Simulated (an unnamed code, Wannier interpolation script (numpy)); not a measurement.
**honeycomb sheet of Ge: intrinsic spin Hall effect**

Aim: the intrinsic spin Hall conductivity of honeycomb sheet of Ge and its change with filling.

Program: the unnamed code. Level of theory: PBE, plane waves, spinors with spin–orbit coupling; Wannier interpolation. Results are calculated unless marked as measured.

Most raw output is cut from this account.

### 1. The starting structure

The cell holds 2 atoms: 2 Ge. Cell: a = 3.976 Å, b = 3.976 Å, c = 13.700 Å, α = 90.0°, β = 90.0°, γ = 120.0°. own sheet built from covalent radii, 13 A of vacuum; start for a relaxation. Vacuum lies along c.

 

### 2. Coarse relaxation

The built sheet is only a guess, so atoms and in-plane cell are relaxed first, cheaply: no spin–orbit coupling and a coarse mesh. The height of the cell is held.

input.yaml

```yaml
crystal:
  lattice:
    - [3.976179, 0.0, 0.0]
    - [-1.98809, 3.443472, 0.0]
    - [0.0, 0.0, 13.7]
  atoms:
    - { symbol: Ge, position: [0.33333333, 0.66666667, 0.52554745] }
    - { symbol: Ge, position: [0.66666667, 0.33333333, 0.47445255] }
kpoints:
  mp_grid: { grid: [5, 5, 1] }
scf:
  occupations: { method: fermi_dirac, width: 0.05 }
  max_iter: 100
hamiltonian:
  xc: pbe
relax:
  adjacent_minimum: "off"
  f_tol: 0.05
  max_steps: 40
  cell: { fix: [c, alpha, beta] }
```

On the command line:

```
> dft run input.yaml --threads 4 --pin off --max-ram 10240MiB --backend cpu --events-out ev --progress --plain --runs-dir out
```

Wall time 2.3 s (4 threads of AMD EPYC 9R14 (Zen 4), shared host); peak memory 0.48 GiB; 4.8 s of CPU time.

Relaxation path:

```
step  energy less that of the first step (eV)  largest force component (eV/Å)  pressure (GPa)  volume (Å³)
   1                                   0.0000                          0.0080            0.59       187.58
   2                                  -0.0151                          0.1101            0.16       192.90
   3                                  -0.0172                          0.0126            0.02       193.96
  4*                                  -0.0175                          0.0125            0.02       193.96
```

Relaxation steps marked * repeat the geometry before them on a plane-wave basis chosen anew for their cell, so energy and pressure can jump there.

Forces are held to the 12 operations that the run works with; a distortion that breaks them can't arise in this run.

```
cell as run  before  after  change
      a (Å)   3.976  4.043  +1.7 %
      b (Å)   3.976  4.043  +1.7 %
```

The atoms that moved most (Å, along periodic axes as changes of fractional coordinates times the final cell, across vacuum about the mean position):

```
atom     dx     dy      dz  length
 Ge1  0.000  0.000  -0.012   0.012
 Ge2  0.000  0.000   0.012   0.012
```

Final coordinates:

```xyz
2
Lattice="4.0433 0.0000 0.0000 -2.0217 3.5016 0.0000 0.0000 0.0000 13.7000" Properties=species:S:1:pos:R:3
Ge    0.0000    2.3344    7.1884
Ge    2.0217    1.1672    6.5116
```

### 3. Relaxation

A finer mesh and a tighter force limit carry the relaxation on; a new start also renews the basis for the changed cell.

input.yaml

```yaml
crystal:
  lattice:
    - [4.0433004221, 2.935e-07, 0.0]
    - [-2.0216504653, 3.5016007339, 0.0]
    - [0.0, 0.0, 13.7]
  atoms:
    - { symbol: Ge, position: [0.3333333333, 0.6666666667, 0.5247013878] }
    - { symbol: Ge, position: [0.6666666667, 0.3333333333, 0.4752986122] }
kpoints:
  mp_grid: { grid: [7, 7, 1] }
scf:
  occupations: { method: fermi_dirac, width: 0.05 }
  max_iter: 100
hamiltonian:
  xc: pbe
relax:
  adjacent_minimum: "off"
  f_tol: 0.01
  max_steps: 60
  cell: { fix: [c, alpha, beta] }
```

Run time: 0.76 s. Hardware: 4 threads; peak memory 0.5 GiB.

Little changed from the start: no atom moved by 0.005 Å and no cell edge by 0.1 %.

### 4. Self-consistent run

Without spin–orbit coupling the spin Hall conductivity of a non-magnetic crystal vanishes, so the run uses two-component states. It also sets the energy scale for the windows of the Wannier step. A path through the zone is solved too, as a test for the model.

input.yaml, the sections that differ from step 3:

```yaml
kpoints:
  mp_grid: { grid: [6, 6, 1] }
  band_path:
    path:
      - [0.0, 0.0, 0.0]
      - [0.5, 0.0, 0.0]
      - [0.3333333333, 0.3333333333, 0.0]
      - [0.0, 0.0, 0.0]
    npoints: 15
scf:
  occupations: { method: fermi_dirac, width: 0.05 }
  n_extra_bands: 10
  max_iter: 120
magnetization:
  noncollinear: true
  spin_orbit: true
output:
  write_bands: true
  eigenvalues: true
checkpoint:
  write: ck
# crystal, hamiltonian: as in step 3
# relax: removed
```

It took 6.4 s on 4 threads; peak memory 0.86 GiB; 24 s of CPU time.

Read from the output:

```yaml
fermi_energy: -1.481 eV
gap_the_smaller_of_mesh_and_path: 0.024 eV
```

The run, held to time reversal, converged; its Fermi energy lies at -1.48 eV on this program's zero.

### 5. Topological invariants

The run restarts from the converged density, follows the filled states over planes of the zone, and reads parities where the symmetry of the state allows it.

input.yaml, the sections that differ from step 4:

```yaml
kpoints:
  mp_grid: { grid: [6, 6, 1] }
checkpoint:
  read: ck
output:
  topological_invariants: true
# crystal, scf, hamiltonian, magnetization: as in step 4
```

The job ended after 7.5 s (4 threads; peak memory 0.99 GiB).

Planes of the zone:

```
normal   place  result
    b3  centre   ν = 1
```

Odd-parity filled bands at the time-reversal-invariant points:

```
              k  odd bands
(0.0, 0.0, 0.0)         12
(0.0, 0.5, 0.0)         14
(0.5, 0.0, 0.0)         14
(0.5, 0.5, 0.0)         14
```

The Z₂ index is 1: the filled bands are those of a quantum spin Hall system, with protected edge states across the direct gap.

### 6. The Wannier set

The dense sums are done on a tight-binding model made from this coarse mesh. The frozen window covers the Fermi energy, where the model has to be best; the outer window reaches high to give the trial orbitals states to project on.

Trial orbitals: Ge 4s and Ge 4p (16 spinor functions). The windows are counted from the Fermi energy of the run before: outer to 11.4 eV above it, frozen to 3.0 eV.

Changes to input.yaml since step 5:

```diff
@@ -22,2 +22,14 @@
 output:
-  topological_invariants: true
+  wannier:
+    kmesh: [4, 4, 1]
+    projections: [{ species: Ge, l: s, shell: 4 }, { species: Ge, l: p, shell: 4 }]
+    seedname: w
+    disentanglement:
+      window: [-12.89, 9.93]
+      frozen_window: [-12.89, 1.53]
+      conv_tol: 1.0e-07
+      mix: 0.5
+    minimise: true
+    conv_tol: 1.0e-05
+    max_iter: 1500
+    write_tb: true
```

Elapsed: 10 s, on 4 threads; peak memory 0.9 GiB; 38 s of CPU time.

This step gave:

```yaml
gauge_invariant_spread: 26.11 Å²
total_spread: 30.76 Å²
line_searches_of_the_spread: 26
subspace_iterations: 32
mean_miss_of_frozen_states_between_mesh_points: 0.02306 eV
```

The run warns that some states missed the solver's threshold; the test on the path below shows whether that reached the model.

### 7. Interpolation on dense meshes

The spin Berry curvature peaks sharply where spin–orbit coupling splits states near the Fermi energy, so the sum is repeated on finer meshes, and a temperature smooths the occupation step.

A script picks the subspace from the projections, lowers the spread by a short descent, and takes spin and orbital operators from the orthonormalised projections. Pairs of states closer than 0.02 eV are damped in the spin and orbital sums (the key broadening serves the optics alone). Meshes are rounded to multiples of the Wannier mesh, and the results are averaged over the point group, which imposes its zeros and equalities. The tops of the windows are set anew from the energies on the Wannier mesh. The cell holds 13.7 Å along the normal, vacuum included. Logs give S/cm of that cell; tables and results give the sheet's conductance, and components with a current or field along the normal have no meaning.

berry.in

```
seed = w
model = projections
fermi_energy = -1.48082
temperature = 100
threads = 4
meshes = 48 48 1  100 100 1  148 148 1
reduce_mesh = true
outer_window = -12.89 9.47
frozen_window = -12.89 1.53
subspace_iterations = 15
spread_steps = 150
start = atomic
broadening = 0.1
bands_file = bands.tsv
path = 0 0 0  0.5 0 0  0.33333333 0.33333333 0  0 0 0
check_window = 1.51
```

On the command line:

```
> python berry.py berry.in
```

Elapsed: 1.4 s, on 4 threads; peak memory 0.09 GiB; 2.9 s of CPU time.

The model misses the run's bands near the Fermi energy by more than 50 meV r.m.s. or 400 meV, so its sums are not taken as properties.

Read from the output:

| Item | Value |
| --- | --- |
| least singular value of the projections | 0.3652 |
| miss along the path near the Fermi energy, r.m.s. | 0.07651 eV |
| miss along the path near the Fermi energy, largest | 0.2470 eV |

### 8. Results

* Hall conductivities: none obtained

**Reading.** No Hall value is taken from this chain: the model missed its limits, as told above.

[Logs and program files are shortened in this print: banners, set-up blocks, solver, clock and traceback lines can be left out without a mark of their own.]

[Logs are printed without paths, hosts, clocks, repeated set-up lines and the standing remarks that a program may print on its own settings, such as how far it seeks lower states.]

[Hosts, paths, dates, database ids (printed as entryN), source tags and the programs' standing remarks are cut or masked in the printed files.]

[Where a cell is said to come from a database of computed structures, the database is the Materials Project.]

[Lattice constants of own cells that a recipe calls measured were typed without a cited source.]
